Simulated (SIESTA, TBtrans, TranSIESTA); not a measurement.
# C4 chain between two Cr chains: electron transport, part 6 of 6

Aim: the magnetoresistance of C4 chain between two Cr chains. The current runs along the third cell vector; the first and last atoms are layers of the leads.

SIESTA 5.4.2, TranSIESTA 5.4.2 and TBtrans 5.4.2; PBE, numerical atomic orbitals (SZP), PseudoDojo norm-conserving files converted to PSML; Green functions with half-infinite leads (the session's first sound run).

So far, conductance (G₀): step 4 (T(E) at 0 V, case parallel) 0.985; step 9 (other starting moments, case antiparallel) 8.9e-4.

### 10. Self-consistent junction under bias, case antiparallel, bias 0.2 V

This step: PBE, numerical atomic orbitals (SZP), PseudoDojo norm-conserving files converted to PSML; open system by non-equilibrium Green functions (TranSIESTA 5.4.2).

Moments antiparallel. At this level the bias starts from its own zero-bias density: 0.2 V.

Input file DEV.fdf:

```
SystemLabel DEV
NumberOfAtoms 16
NumberOfSpecies 2
%block ChemicalSpeciesLabel
  1 24 Cr
  2 6 C
%endblock ChemicalSpeciesLabel
LatticeConstant 1.0 Ang
%block LatticeVectors
  9.000000 0.000000 0.000000
  0.000000 9.000000 0.000000
  0.000000 0.000000 33.719800
%endblock LatticeVectors
AtomicCoordinatesFormat Ang
%block AtomicCoordinatesAndAtomicSpecies
  4.500000 4.500000 1.200000 1
  4.500000 4.500000 3.600000 1
  4.500000 4.500000 6.000000 1
  4.500000 4.500000 8.400000 1
  4.500000 4.500000 10.800000 1
  4.500000 4.500000 13.200000 1
  4.500000 4.500000 14.959900 2
  4.500000 4.500000 16.189900 2
  4.500000 4.500000 17.529900 2
  4.500000 4.500000 18.759900 2
  4.500000 4.500000 20.519800 1
  4.500000 4.500000 22.919800 1
  4.500000 4.500000 25.319800 1
  4.500000 4.500000 27.719800 1
  4.500000 4.500000 30.119800 1
  4.500000 4.500000 32.519800 1
%endblock AtomicCoordinatesAndAtomicSpecies
%block DM.InitSpin
  1 4.00
  2 4.00
  3 4.00
  4 4.00
  5 4.00
  6 4.00
  11 -4.00
  12 -4.00
  13 -4.00
  14 -4.00
  15 -4.00
  16 -4.00
%endblock DM.InitSpin
XC.Functional GGA
XC.Authors PBE
PAO.BasisSize SZP
PAO.EnergyShift 0.01 Ry
PAO.SplitNorm 0.15
Mesh.Cutoff 300 Ry
ElectronicTemperature 300 K
Spin polarized
MaxSCFIterations 120
SCF.MustConverge true
SCF.DM.Tolerance 0.002
SCF.H.Tolerance 0.03 eV
TS.SCF.DM.Tolerance 0.0001
TS.SCF.H.Tolerance 3.675e-04 Ry
SCF.Mixer.Method Pulay
SCF.Mixer.Weight 0.05
SCF.Mixer.History 4
WriteMullikenPop 1
%block kgrid.MonkhorstPack
  1 0 0 0.0
  0 1 0 0.0
  0 0 5 0.0
%endblock kgrid.MonkhorstPack
%block TS.Elecs
  Left
  Right
%endblock TS.Elecs
%block TS.Elec.Left
  HS ELEC.TSHS
  DM-init bulk
  chemical-potential Left
  semi-inf-direction -A3
  electrode-position 1
  bulk true
  Eta 0.0001 eV
  Out-of-core true
  tbt.Out-of-core false
%endblock TS.Elec.Left
%block TS.Elec.Right
  HS ELECR.TSHS
  DM-init bulk
  chemical-potential Right
  semi-inf-direction +A3
  electrode-position end -1
  bulk true
  Eta 0.0001 eV
  Out-of-core true
  tbt.Out-of-core false
%endblock TS.Elec.Right
%block TS.ChemPots
  Left
  Right
%endblock TS.ChemPots
%block TS.ChemPot.Left
  mu V/2
  contour.eq
    begin
      C-Left
      T-Left
    end
%endblock TS.ChemPot.Left
%block TS.Contour.C-Left
  part circle
  from -90.0 eV + V/2 to -10 kT + V/2
  points 40
  method g-legendre
%endblock TS.Contour.C-Left
%block TS.Contour.T-Left
  part tail
  from prev to inf
  points 10
  method g-fermi
%endblock TS.Contour.T-Left
%block TS.ChemPot.Right
  mu -V/2
  contour.eq
    begin
      C-Right
      T-Right
    end
%endblock TS.ChemPot.Right
%block TS.Contour.C-Right
  part circle
  from -90.0 eV - V/2 to -10 kT - V/2
  points 40
  method g-legendre
%endblock TS.Contour.C-Right
%block TS.Contour.T-Right
  part tail
  from prev to inf
  points 10
  method g-fermi
%endblock TS.Contour.T-Right
TS.Elecs.Neglect.Principal true
TS.Contours.Eq.Pole 2.5 eV
%block TS.Contours.nEq
  neq
%endblock TS.Contours.nEq
%block TS.Contour.nEq.neq
  part line
  from -|V|/2 - 5 kT to |V|/2 + 5 kT
  delta 0.02 eV
  method mid-rule
%endblock TS.Contour.nEq.neq
SaveElectrostaticPotential true
DM.UseSaveDM true
SolutionMethod transiesta
TS.Voltage 0.2 eV
TS.SCF.dQ.Converge false
TS.Contours.nEq.Eta 0.005 eV
```

Launch:

```sh
> OMP_NUM_THREADS=1 mpirun -n 4 siesta DEV.fdf > antiparallel.scf0.2.out
```

The log of the run:

```text
[...]
initatomlists: Number of atoms, orbitals, and projectors:     16   192   248
siesta: k-grid: Number of k-points = 3
ts: Voltage                                         =    0.2000 Volts
Attempting to read DM, EDM from TSDE file... Succeeded...
InitMesh: MESH = 96 x 96 x 360 = 3317760
[...]
iscf     Eharris(eV)        E_KS(eV)     FreeEng(eV)     dDmax    Ef(eV) dHmax(eV)
[...]
ts-scf:   13   -36761.345070   -36761.345038   -36761.345038  0.000081 -3.257614  0.008083
ts-q:    71.406    55.355     0.628    55.355     0.631  0.197E-01  0.107E+00
[...]
ts-q:    71.406    55.355     0.627    55.355     0.631  0.197E-01  0.109E+00
ts-scf:   16   -36761.342710   -36761.342497   -36761.342497  0.000042 -3.257614  0.001176
[...]
SCF Convergence by DM+H criterion
max |DM_out - DM_in|         :     0.0000416304
max |H_out - H_in|      (eV) :     0.0011755158
     Q(TS) - Q(dev)          :     0.0197117084
SCF cycle converged after 16 iterations
Total charge                  [Q]  :     92.06448     91.95524    184.01971
Excess charge                [dQ]  :  1.97117E-02
siesta:         Total =  -29649.035669
siesta:         Fermi =      -3.257614
dhscf: Vacuum level (max, mean) =    2.190402    0.584665 eV
Job completed
```

Elapsed: 23 s, on 4 MPI ranks of Arm Neoverse V1, shared host; peak memory 1.2 GiB.

Electrostatic, mean over the points within 1.5 Å of the atoms' projections. Potential energy less that at 0 V, bias 0.2 V against z:

| z (Å) | potential energy less that at 0 V, bias 0.2 V (eV) |
| --- | --- |
| 0 | 0.1000 |
| 1 | 0.0985 |
| 2 | 0.0970 |
| 3 | 0.0955 |
| 4 | 0.0942 |
| 5 | 0.0930 |
| 6 | 0.0924 |
| 7 | 0.0930 |
| 8 | 0.0955 |
| 9 | 0.0926 |
| 10 | 0.0992 |
| 11 | 0.119 |
| 12 | 0.0918 |
| 13 | 0.0808 |
| 14 | 0.0597 |
| 15 | 0.0153 |
| 16 | 0.0276 |
| 17 | -0.00857 |
| 18 | -0.0322 |
| 19 | -0.0299 |
| 20 | -0.0751 |
| 21 | -0.0801 |
| 22 | -0.0967 |
| 23 | -0.118 |
| 24 | -0.0944 |
| 25 | -0.0954 |
| 26 | -0.0950 |
| 27 | -0.0930 |
| 28 | -0.0930 |
| 29 | -0.0938 |
| 30 | -0.0951 |
| 31 | -0.0965 |
| 32 | -0.0979 |
| 33 | -0.0995 |

The open region is not held to a fixed charge; it ends 0.020 electron over neutrality, which is small.

### 11. Transmission and current under bias, case antiparallel, bias 0.2 V

This step: PBE, numerical atomic orbitals (SZP), PseudoDojo norm-conserving files converted to PSML; open system by non-equilibrium Green functions (TBtrans 5.4.2).

Input file TBT.fdf:

```
TS.Voltage 0.2 eV
%block TBT.k
  1 0 0 0.0
  0 1 0 0.0
  0 0 1 0.0
%endblock TBT.k
%block TBT.Contour.line
  from -2.0125 eV to 2.0125 eV
  delta 0.025 eV
  method mid-rule
%endblock TBT.Contour.line
TBT.T.Bulk true
TBT.DOS.Gf true
TBT.T.Eig 3
TBT.Elecs.Eta 0.0001 eV
TBT.DOS.A true
TBT.Current.Orb true
%include DEV.fdf
```

Launch:

```sh
> OMP_NUM_THREADS=1 mpirun -n 4 tbtrans TBT.fdf > antiparallel.tbt0.2.out
```

The log of the run:

```text
[set-up: chosen lines alone; mixer, timer, moment and ruler lines and repeats of a warning are left out throughout]
                           *  WELCOME TO TBtrans  *
reinit: Reading from file TBT.fdf
reinit: System Label: DEV
tbt: Number of transport k-points = 1
tbt: Electronic temperature (reference)             =  300.0000 K
tbt: Voltage                                        =    0.2000 Volts
tbt:           >> Electrodes <<
tbt: >> Left
tbt:   Chemical shift                               =    0.100000 eV
tbt:   Electronic temperature                       =  300.000000 K
[...]
Left principal cell is perfect!
 Right principal cell is perfect!
Region (8): [A]-device
  [ 5 -- 12 ]
  [ 1 -- 4 ]
  [ 5 -- 8 ]
  [ 13 -- 16 ]
  [ 9 -- 12 ]
Region (3): [TRI] device region
tbt: [memory] sum of electrode and sparse: 702.758 kB
tbt: Estimated file size of DEV.TBT_UP.nc: 3.596 MB
[...]
Currents (ensure entire Fermi function window):
Left -> Right, V [V] / I [A]: 0.200000     V / 0.865132E-08 A
Left -> Right, V [V] / P [W]: 0.200000     V / -.882411E-09 W
[...]
tbt: Estimated file size of DEV.TBT_DN.nc: 3.596 MB
[...]
Currents (ensure entire Fermi function window):
Left -> Right, V [V] / I [A]: 0.200000     V / 0.524103E-08 A
Left -> Right, V [V] / P [W]: 0.200000     V / -.616640E-09 W
```

Run time: 2.2 s. Hardware: 4 MPI ranks; peak memory 0.21 GiB.

This step gave:

* transmission of spin up: 0.001387
* transmission of spin down: 6.33e-4
* current: 1.39e-8 A, both spins

Each spin; bias 0.2 V. Transmission against energy, zero at the mean Fermi level:

| energy (eV) | up | down |
| --- | --- | --- |
| -2.000 | 1.7e-4 | 1.0e-7 |
| -1.900 | 2.0e-4 | 1.1e-4 |
| -1.800 | 2.2e-4 | 1.7e-4 |
| -1.700 | 2.3e-4 | 2.0e-4 |
| -1.600 | 2.4e-4 | 2.2e-4 |
| -1.500 | 2.6e-4 | 2.3e-4 |
| -1.400 | 2.7e-4 | 2.4e-4 |
| -1.300 | 2.8e-4 | 2.5e-4 |
| -1.200 | 2.9e-4 | 2.6e-4 |
| -1.100 | 3.0e-4 | 2.6e-4 |
| -1.000 | 3.1e-4 | 2.7e-4 |
| -0.900 | 3.1e-4 | 2.7e-4 |
| -0.800 | 3.2e-4 | 2.7e-4 |
| -0.700 | 3.2e-4 | 2.7e-4 |
| -0.600 | 3.2e-4 | 2.7e-4 |
| -0.500 | 3.2e-4 | 2.7e-4 |
| -0.400 | 3.2e-4 | 2.4e-4 |
| -0.300 | 3.1e-4 | 3.3e-4 |
| -0.200 | 2.8e-4 | 0.00161 |
| -0.100 | 5.5e-4 | 9.1e-4 |
| 0.000 | 0.00139 | 6.3e-4 |
| 0.100 | 7.8e-4 | 5.1e-4 |
| 0.200 | 5.7e-4 | 4.3e-4 |
| 0.300 | 4.6e-4 | 3.9e-4 |
| 0.400 | 4.0e-4 | 3.6e-4 |
| 0.500 | 3.6e-4 | 3.3e-4 |
| 0.600 | 3.3e-4 | 3.1e-4 |
| 0.700 | 3.0e-4 | 2.9e-4 |
| 0.800 | 3.4e-4 | 2.8e-4 |
| 0.900 | 4.4e-4 | 0.00643 |
| 1.000 | 0.473 | 0.378 |
| 1.100 | 0.865 | 0.633 |
| 1.200 | 1.10 | 0.891 |
| 1.300 | 1.28 | 1.15 |
| 1.400 | 1.42 | 1.37 |
| 1.500 | 1.52 | 1.55 |
| 1.600 | 1.59 | 1.66 |
| 1.700 | 1.61 | 1.71 |
| 1.800 | 1.62 | 1.73 |
| 1.900 | 1.60 | 1.72 |
| 2.000 | 1.58 | 1.70 |

The current is 13.9 nA for both spins, so I/V is 9.0e-4 G0. TBtrans prints each spin apart.

### 12. Magnetoresistance

This step: magnetoresistance from the two alignments (SIESTA post-processed).

The two alignments give the magnetoresistance, (G parallel − G antiparallel) / G antiparallel.

Numbers from this step:

| Quantity | Value |
| --- | --- |
| conductance, parallel | 0.9853 G₀ |
| conductance, antiparallel | 8.91e-4 G₀ |
| magnetoresistance | 110445 % |

### 13. What came out

| Item | Value |
| --- | --- |
| conductance, parallel | 0.985 G₀ |
| conductance, antiparallel | 8.9e-4 G₀ |
| magnetoresistance | 1.1e5 % |

What this shows: Turning one lead's moments takes the conductance from 0.985 to 8.9e-4 G0, a magnetoresistance of (0.9853 − 8.91e-4) / 8.91e-4 = 1.1e5 %. In the case parallel the junction passes 49 % of what the lead's channels allow. Its spin polarisation (up − down)/(up + down) at the Fermi level is 100 %, and it runs from 100 to 100 % within 0.08 eV. The geometry stands as built, unrelaxed; at zero bias the first case bears forces up to 4.4 eV/Å on atoms away from the electrode layers. The leads are evenly spaced chains of single atoms, an idealisation: real ones can dimerise or buckle. Moments are collinear throughout. Of the session's 12 records, 1 is not shown: repeated electrode runs and relaxations, cycles of the same form as earlier ones, some side tests of settings, or summaries that rest on unsound runs.

[Logs are printed without paths, hosts, clocks, repeated set-up lines and the standing remarks that a program may print on its own settings, such as how far it seeks lower states.]

[Hosts, paths, dates, database ids (printed as entryN), source tags and the programs' standing remarks are cut or masked in the printed files.]

[The hand estimate by Mott's formula is printed only where it lies within 25 % of the full integral.]
